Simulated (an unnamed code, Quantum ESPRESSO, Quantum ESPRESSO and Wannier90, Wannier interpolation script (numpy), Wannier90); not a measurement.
# free-standing square W monolayer, spacing 2.603 A: spin Hall conductivity from Wannier functions

Aim: the intrinsic spin Hall conductivity of free-standing square W monolayer, spacing 2.603 A and its change with filling.

Program: Quantum ESPRESSO and Wannier90. Level of theory: PBE, plane waves, spinors with spin–orbit coupling; Wannier interpolation. Results are calculated unless marked as measured.

### Step 1. Set-up

The cell holds 1 atom: 1 W. Its edges and angles: a = 2.603 Å, b = 2.603 Å, c = 14.000 Å, α = 90.0°, β = 90.0°, γ = 90.0°. model lattice. Vacuum lies along c.

 

### Step 2. SCF on spinors

Without spin–orbit coupling the anomalous Hall conductivity of a collinear magnet vanishes, so the run uses two-component states. It also sets the energy scale for the windows of the Wannier step. With the coupling on, the direction of the moments lowers the symmetry and decides which components may be finite.

Starting order: parallel moments, majority spin along (0.00, 0.00, 1.00).

Input file scf.in:

```
&control
  calculation = 'scf', prefix = 'w', outdir = './tmp', pseudo_dir = './pseudo'
/
&system
  ibrav = 0, nat = 1, ntyp = 1
  ecutwfc = 63
  occupations = 'smearing', smearing = 'fd', degauss = 0.003675
  nbnd = 29
  noncolin = .true., lspinorb = .true.
  starting_magnetization(1) = 0.107, angle1(1) = 0.0000, angle2(1) = 0.0000
/
&electrons
  conv_thr = 1e-09, mixing_beta = 0.4, mixing_mode = 'plain', electron_maxstep = 100
/
CELL_PARAMETERS angstrom
 2.60300000 0.00000000 0.00000000
 0.00000000 2.60300000 0.00000000
 0.00000000 0.00000000 14.00000000
ATOMIC_SPECIES
 W 1.0 W.upf
ATOMIC_POSITIONS crystal
 W 0.00000000 0.00000000 0.50000000
K_POINTS automatic
 8 8 1 0 0 0
```

Launch:

```bash
> OMP_NUM_THREADS=1 mpirun -n 2 pw.x -nk 2 -in scf.in > scf.out
```

Log:

```text
[excerpt: banner, timings and solver notes left out]
Program PWSCF v.7.5 starts
     bravais-lattice index     =            0
     lattice parameter (alat)  =       4.9190  a.u.
     unit-cell volume          =     640.1371 (a.u.)^3
     number of atoms/cell      =            1
     number of atomic types    =            1
     number of electrons       =        14.00
     number of Kohn-Sham states=           29
     kinetic-energy cutoff     =      63.0000  Ry
     charge density cutoff     =     252.0000  Ry
     scf convergence threshold =      1.0E-09
     mixing beta               =       0.4000
     number of iterations used =            8  plain     mixing
     Exchange-correlation= PBE
                           (   1   4   3   4   0   0   0)
     Noncollinear calculation with spin-orbit
     celldm(1)=   4.918957  celldm(2)=   0.000000  celldm(3)=   0.000000
     celldm(4)=   0.000000  celldm(5)=   0.000000  celldm(6)=   0.000000
     crystal axes: (cart. coord. in units of alat)
               a(1) = (   1.000000   0.000000   0.000000 )
               a(2) = (   0.000000   1.000000   0.000000 )
               a(3) = (   0.000000   0.000000   5.378410 )
     reciprocal axes: (cart. coord. in units 2 pi/alat)
               b(1) = (  1.000000  0.000000  0.000000 )
               b(2) = (  0.000000  1.000000  0.000000 )
               b(3) = (  0.000000  0.000000  0.185929 )
     PseudoPot. # 1 for W  read from file:
     ./pseudo/W.upf
     Pseudo is Norm-conserving + core correction, Zval = 14.0
     Generated using ONCVPSP code by D. R. Hamann
     atomic species   valence    mass     pseudopotential
     W                14.00     1.00000     W ( 1.00)
     16 Sym. Ops., with inversion, found
   Cartesian axes
     site n.     atom                  positions (alat units)
         1        W      tau(   1) = (   0.0000000   0.0000000   2.6892048  )
     number of k points=    15  Fermi-Dirac smearing, width (Ry)=  0.0037
                       cart. coord. in units 2pi/alat
        k(    1) = (   0.0000000   0.0000000   0.0000000), wk =   0.0156250
        k(    2) = (   0.0000000   0.1250000   0.0000000), wk =   0.0625000
        k(    3) = (   0.0000000   0.2500000   0.0000000), wk =   0.0625000
        k(    4) = (   0.0000000   0.3750000   0.0000000), wk =   0.0625000
        k(    5) = (   0.0000000  -0.5000000   0.0000000), wk =   0.0312500
        k(    6) = (   0.1250000   0.1250000   0.0000000), wk =   0.0625000
        k(    7) = (   0.1250000   0.2500000   0.0000000), wk =   0.1250000
        k(    8) = (   0.1250000   0.3750000   0.0000000), wk =   0.1250000
[... cut ...]
          k = 0.2500-0.5000 0.0000 (  5412 PWs)   bands (ev):
   -73.9894 -73.9894 -45.5986 -45.5986 -36.1962 -36.1961 -35.6439 -35.6438
    -3.1477  -3.1476  -2.3962  -2.3958  -0.1122  -0.1121   0.1814   0.1815
     0.8567   0.8571   5.1820   5.1826   8.2644   8.2650   9.2424   9.2426
     9.8154   9.8161  10.6902  10.6907  11.2542
          k = 0.3750 0.3750 0.0000 (  5433 PWs)   bands (ev):
   -73.9672 -73.9671 -45.6387 -45.6387 -36.1841 -36.1841 -35.8165 -35.8165
    -4.0924  -4.0923  -1.6772  -1.6768  -1.0455  -1.0452   1.0645   1.0649
     3.0105   3.0108   4.3171   4.3175   8.3992   8.3999  10.1003  10.1007
    10.7383  10.7388  11.4027  11.4034  11.6233
          k = 0.3750-0.5000 0.0000 (  5416 PWs)   bands (ev):
   -73.9512 -73.9511 -45.6714 -45.6714 -36.2844 -36.2843 -35.8169 -35.8169
    -4.5213  -4.5211  -1.8549  -1.8545  -1.0697  -1.0693   1.3685   1.3689
     3.6939   3.6942   6.6942   6.6948   9.1415   9.1419   9.9950   9.9961
    10.0931  10.0937  12.2403  12.2408  12.7818
          k =-0.5000-0.5000 0.0000 (  5440 PWs)   bands (ev):
   -73.9353 -73.9352 -45.7030 -45.7030 -36.3627 -36.3626 -35.8382 -35.8382
    -5.0053  -5.0051  -1.7074  -1.7070  -1.4054  -1.4050   1.6338   1.6341
     6.4416   6.4422   7.7469   7.7470   8.1341   8.1348   9.7304   9.7316
    11.4515  11.4521  13.1272  13.1282  13.5034
     the Fermi energy is    -0.5299 ev
!    total energy              =    -151.75292015 Ry
     estimated scf accuracy    <          6.9E-10 Ry
     smearing contrib. (-TS)   =      -0.00090773 Ry
     internal energy E=F+TS    =    -151.75201242 Ry
     The total energy is F=E-TS. E is the sum of the following terms:
     one-electron contribution =    -368.87073874 Ry
     hartree contribution      =     181.09647253 Ry
     xc contribution           =     -32.99044478 Ry
     ewald contribution        =      69.01269857 Ry
     total magnetization       =     0.00     0.00     0.00 Bohr mag/cell
     absolute magnetization    =     0.00 Bohr mag/cell
     convergence has been achieved in  14 iterations
     XML data file, charge density, pseudopotentials, collected wavefunctions
     Called by init_run:
     Called by electrons:
     Called by c_bands:
     Called by *egterg:
     Called by h_psi:
                                        0.00s GPU  (     561 calls)
     General routines
     Parallel routines
=------------------------------------------------------------------------------=
   JOB DONE.
=------------------------------------------------------------------------------=
=------------------------------------------------------------------------------=
   JOB DONE.
=------------------------------------------------------------------------------=
```

It took 48 s on 2 MPI ranks of Arm Neoverse V2, shared host; 96 s of CPU time.

This step gave:

| Item | Value |
| --- | --- |
| Fermi energy | -0.5299 eV |
| magnetization | 0, 0, 0 μB |
| absolute magnetization | 0 μB |

Spin moment in the sphere by atom:

```csv
atom,x (μB),y (μB),z (μB),size
W1,0.0000,0.0000,0.0001,0.0001
```

The moments are lost.

### Step 3. Reference path

A path that lies mostly off the mesh serves as the test of the interpolation.

Input file bands.in:

```
&control
  calculation = 'bands', prefix = 'w', outdir = './tmp', pseudo_dir = './pseudo', verbosity = 'low'
/
&system
  ibrav = 0, nat = 1, ntyp = 1
  ecutwfc = 63
  occupations = 'smearing', smearing = 'fd', degauss = 0.003675
  nbnd = 29
  noncolin = .true., lspinorb = .true.
  starting_magnetization(1) = 0.107, angle1(1) = 0.0000, angle2(1) = 0.0000
/
&electrons
  conv_thr = 1e-09, mixing_beta = 0.4, mixing_mode = 'plain', electron_maxstep = 100, diago_full_acc = .true.
/
CELL_PARAMETERS angstrom
 2.60300000 0.00000000 0.00000000
 0.00000000 2.60300000 0.00000000
 0.00000000 0.00000000 14.00000000
ATOMIC_SPECIES
 W 1.0 W.upf
ATOMIC_POSITIONS crystal
 W 0.00000000 0.00000000 0.50000000
K_POINTS crystal_b
4
 0.00000000 0.00000000 0.00000000 10
 0.00000000 0.50000000 0.00000000 10
 0.50000000 0.50000000 0.00000000 10
 0.00000000 0.00000000 0.00000000 10
```

Launch:

```bash
> OMP_NUM_THREADS=1 mpirun -n 2 pw.x -nk 2 -in bands.in > bands.out
```

Log:

```text
[excerpt: banner, timings and solver notes left out]
[banner, memory and clock lines left out]
     bravais-lattice index     =            0
     lattice parameter (alat)  =       4.9190  a.u.
     unit-cell volume          =     640.1371 (a.u.)^3
     number of atoms/cell      =            1
     number of atomic types    =            1
     number of electrons       =        14.00
     number of Kohn-Sham states=           29
     kinetic-energy cutoff     =      63.0000  Ry
     charge density cutoff     =     252.0000  Ry
     Exchange-correlation= PBE
[...]
2.5468   2.5470   2.9580   2.9582   4.3311   4.3313   4.8410   4.8411
     5.2663   5.2665   6.0973   6.0975   8.6726
          k = 0.0000 0.0000 0.0000 (  5403 PWs)   bands (ev):
   -74.1537 -74.1537 -45.2537 -45.2536 -35.6100 -35.6100 -34.9505 -34.9505
    -6.7527  -6.7526  -4.1237  -4.1237  -1.9302  -1.9298   0.0780   0.0785
     2.6006   2.6007   2.9559   2.9561   4.2260   4.2262   5.0777   5.0780
     5.1118   5.1119   5.9965   5.9967   8.5018
     XML data file, pseudopotentials, collected wavefunctions
                                        0.00s GPU  (    1516 calls)
                                        0.00s GPU  (    1516 calls)
```

The job ended after 66 s (2 MPI ranks; 2.2 min of CPU time).

### Step 4. Non-self-consistent run

This interface needs every point of a uniform mesh, without symmetry, and many empty states for the outer window.

Input file nscf.in:

```
&control
  calculation = 'nscf', prefix = 'w', outdir = './tmp', pseudo_dir = './pseudo', verbosity = 'low'
/
&system
  ibrav = 0, nat = 1, ntyp = 1
  ecutwfc = 63
  occupations = 'smearing', smearing = 'fd', degauss = 0.003675
  nbnd = 89
  noncolin = .true., lspinorb = .true.
  starting_magnetization(1) = 0.107, angle1(1) = 0.0000, angle2(1) = 0.0000
  nosym = .true., noinv = .true.
/
&electrons
  conv_thr = 1e-09, mixing_beta = 0.4, mixing_mode = 'plain', electron_maxstep = 100, diago_full_acc = .true.
/
CELL_PARAMETERS angstrom
 2.60300000 0.00000000 0.00000000
 0.00000000 2.60300000 0.00000000
 0.00000000 0.00000000 14.00000000
ATOMIC_SPECIES
 W 1.0 W.upf
ATOMIC_POSITIONS crystal
 W 0.00000000 0.00000000 0.50000000
K_POINTS crystal
25
 0.0000000000 0.0000000000 0.0000000000 0.04000000
 0.0000000000 0.2000000000 0.0000000000 0.04000000
 0.0000000000 0.4000000000 0.0000000000 0.04000000
 ... (the rest of the uniform mesh)
```

Launch:

```bash
> OMP_NUM_THREADS=1 mpirun -n 2 pw.x -nk 2 -in nscf.in > nscf.out
```

Log:

```text
[excerpt: banner, timings and solver notes left out]
[banner, memory and clock lines left out]
     bravais-lattice index     =            0
     lattice parameter (alat)  =       4.9190  a.u.
     unit-cell volume          =     640.1371 (a.u.)^3
     number of atoms/cell      =            1
     number of atomic types    =            1
     number of electrons       =        14.00
     number of Kohn-Sham states=           89
     kinetic-energy cutoff     =      63.0000  Ry
     charge density cutoff     =     252.0000  Ry
[...]
21.9258  21.9260  22.2074  22.2076  23.4388  23.4389  23.4809  23.4811
    23.5995  23.5996  24.7428  24.7431  25.9064  25.9067  26.7025  26.7028
    27.1310  27.1311  27.2268  27.2271  28.6135  28.6138  29.4204  29.4207
    30.6041  30.6041  30.9318  30.9319  31.6715  31.6719  31.9273  31.9274
    32.0246
     the Fermi energy is    -0.8615 ev
     (compare with:    -0.5299 eV, computed in scf)
     XML data file, pseudopotentials, collected wavefunctions
                                        0.00s GPU  (    1297 calls)
                                        0.00s GPU  (    1297 calls)
```

The job ended after 3.9 min (2 MPI ranks).

### Step 5. Overlaps, projections and spin matrices

Overlaps between neighbouring points give spreads and the position operator; the spin matrices serve the spin current.

Input file pw2wan.in:

```
&inputpp
  outdir = './tmp', prefix = 'w', seedname = 'w'
  write_mmn = .true., write_amn = .true., write_spn = .true., spn_formatted = .true.
/
```

Launch:

```bash
> OMP_NUM_THREADS=1 mpirun -n 2 pw2wannier90.x -in pw2wan.in > pw2wannier90.out
```

Log:

```text
[excerpt: banner, timings and solver notes left out]
[banner, memory and clock lines left out]
     Reading nscf_save data
     ./tmp/w.save/
     IMPORTANT: XC functional enforced from input :
     Exchange-correlation= PBE
                           (   1   4   3   4   0   0   0)
     Any further DFT definition will be discarded
     Please, verify this is what you really want
     Reading collected, re-writing distributed wavefunctions
      Spin CASE ( non-collinear )
  Wannier mode is: standalone
  -----------------
  *** Reading nnkp
  -----------------
[...]
0.000000    0.000000    2.689205  1  1  1    1.000000
[... cut ...]
  *** Compute  A projections
  Number of local k points =       25
  AMN calculated
  ---------------
  *** Compute  M
  ---------------
  Number of local k points =       25
  MMN calculated
  ------------------
  *** Compute  Spin
  ------------------
  Number of local k points =       25
  SPIN calculated
  *** Orbital terms are not computed
  *** SHC terms are not computed
  ----------------
  *** Write bands
  ----------------
  *** Plot info is not printed
  *** Parity info is not printed
  ------------
  *** Stop pp
  ------------
     Internal routines:
     Internal routines:
```

Wall time 22 s (2 MPI ranks).

### Step 6. Wannier90

The subspace is chosen for smoothness across the zone with the frozen states kept; with no localisation steps the functions are the projections of the trial orbitals on that subspace.

Input file w.win:

```
num_wann = 18
num_bands = 81
exclude_bands = 1-8
dis_win_max = 28.33
dis_froz_max = 2.47
dis_num_iter = 100
dis_conv_tol = 1e-7
dis_mix_ratio = 0.8
num_iter = 0
conv_tol = 1e-6
conv_window = 4
num_print_cycles = 50
guiding_centres = true
spinors = true
spn_formatted = true
write_u_matrices = true
begin projections
f=0.000000,0.000000,0.500000:s;p;d
end projections
begin unit_cell_cart
ang
 2.60300000 0.00000000 0.00000000
 0.00000000 2.60300000 0.00000000
 0.00000000 0.00000000 14.00000000
end unit_cell_cart
begin atoms_frac
W 0.00000000 0.00000000 0.50000000
end atoms_frac
mp_grid = 5 5 1
begin kpoints
 0.0000000000 0.0000000000 0.0000000000
 0.0000000000 0.2000000000 0.0000000000
 0.0000000000 0.4000000000 0.0000000000
 ... (the rest of the uniform mesh)
end kpoints
```

Launch:

```bash
> OMP_NUM_THREADS=1 mpirun -n 2 wannier90.x w > wannier90.out
```

Log:

```text
[excerpt: banners, tables of k-points and intermediate centres left out]
                                    SYSTEM
                                    ------
                              Lattice Vectors (Ang)
                    a_1     2.603000   0.000000   0.000000
                    a_2     0.000000   2.603000   0.000000
                    a_3     0.000000   0.000000  14.000000
                   Unit Cell Volume:      94.85853  (Ang^3)
                        Reciprocal-Space Vectors (Ang^-1)
                    b_1     2.413825   0.000000   0.000000
                    b_2     0.000000   2.413825   0.000000
                    b_3     0.000000   0.000000   0.448799
 *----------------------------------------------------------------------------*
 |   Site       Fractional Coordinate          Cartesian Coordinate (Ang)     |
 +----------------------------------------------------------------------------+
 | w    1   0.00000   0.00000   0.50000   |    0.00000   0.00000   7.00000    |
 *----------------------------------------------------------------------------*
                                ------------
                                K-POINT GRID
                                ------------
[... cut ...]
 Final State
  WF centre and spread    1  (  0.000000, -0.000000,  7.000000 )     2.26407072
  WF centre and spread    2  ( -0.000000,  0.000000,  7.000000 )     2.26405892
  WF centre and spread    3  ( -0.000000, -0.000000,  7.000000 )     2.64963218
  WF centre and spread    4  (  0.000000, -0.000000,  7.000000 )     2.64962794
  WF centre and spread    5  (  0.000000, -0.000000,  7.000000 )     2.82330118
  WF centre and spread    6  (  0.000000, -0.000000,  7.000000 )     2.82329496
  WF centre and spread    7  ( -0.000000,  0.000000,  7.000000 )     2.82330118
  WF centre and spread    8  (  0.000000,  0.000000,  7.000000 )     2.82329496
  WF centre and spread    9  (  0.000000,  0.000000,  7.000000 )     1.28159735
  WF centre and spread   10  ( -0.000000,  0.000000,  7.000000 )     1.28158984
  WF centre and spread   11  ( -0.000000,  0.000000,  7.000000 )     1.30373943
  WF centre and spread   12  ( -0.000000,  0.000000,  7.000000 )     1.30371405
  WF centre and spread   13  (  0.000000, -0.000000,  7.000000 )     1.30373943
  WF centre and spread   14  ( -0.000000, -0.000000,  7.000000 )     1.30371405
  WF centre and spread   15  (  0.000000, -0.000000,  7.000000 )     0.96712829
  WF centre and spread   16  ( -0.000000,  0.000000,  7.000000 )     0.96712659
  WF centre and spread   17  ( -0.000000, -0.000000,  7.000000 )     1.14633557
  WF centre and spread   18  ( -0.000000,  0.000000,  7.000000 )     1.14632848
  Sum of centres and spreads ( -0.000000, -0.000000,126.000000 )    33.12559511
         Spreads (Ang^2)       Omega I      =    20.551183588
        ================       Omega D      =     0.004340394
                               Omega OD     =    12.570071130
    Final Spread (Ang^2)       Omega Total  =    33.125595112
 Writing checkpoint file w.chk... done
 *---------------------------------------------------------------------------*
 |                               PLOTTING                                    |
 *---------------------------------------------------------------------------*
 *===========================================================================*
 *===========================================================================*
 All done: wannier90 exiting
```

Hardware: 2 MPI ranks.

Wannier90's subspace iteration was stopped at its cap, which is common practice; the check of the interpolation is the first test of the model.

Read from the output:

| Property | Result |
| --- | --- |
| gauge-invariant spread | 20.55 Å² |
| diagonal spread | 0.004340 Å² |
| off-diagonal spread | 12.57 Å² |
| total spread | 33.13 Å² |

[end of part 1 of 2]

[Logs and program files are shortened in this print: banners, set-up blocks, solver, clock and traceback lines can be left out without a mark of their own.]

[Logs are printed without paths, hosts, clocks, repeated set-up lines and the standing remarks that a program may print on its own settings, such as how far it seeks lower states.]

[Hosts, paths, dates, database ids (printed as entryN), source tags and the programs' standing remarks are cut or masked in the printed files.]

[Where a cell is said to come from a database of computed structures, the database is the Materials Project.]

[Lattice constants of own cells that a recipe calls measured were typed without a cited source.]
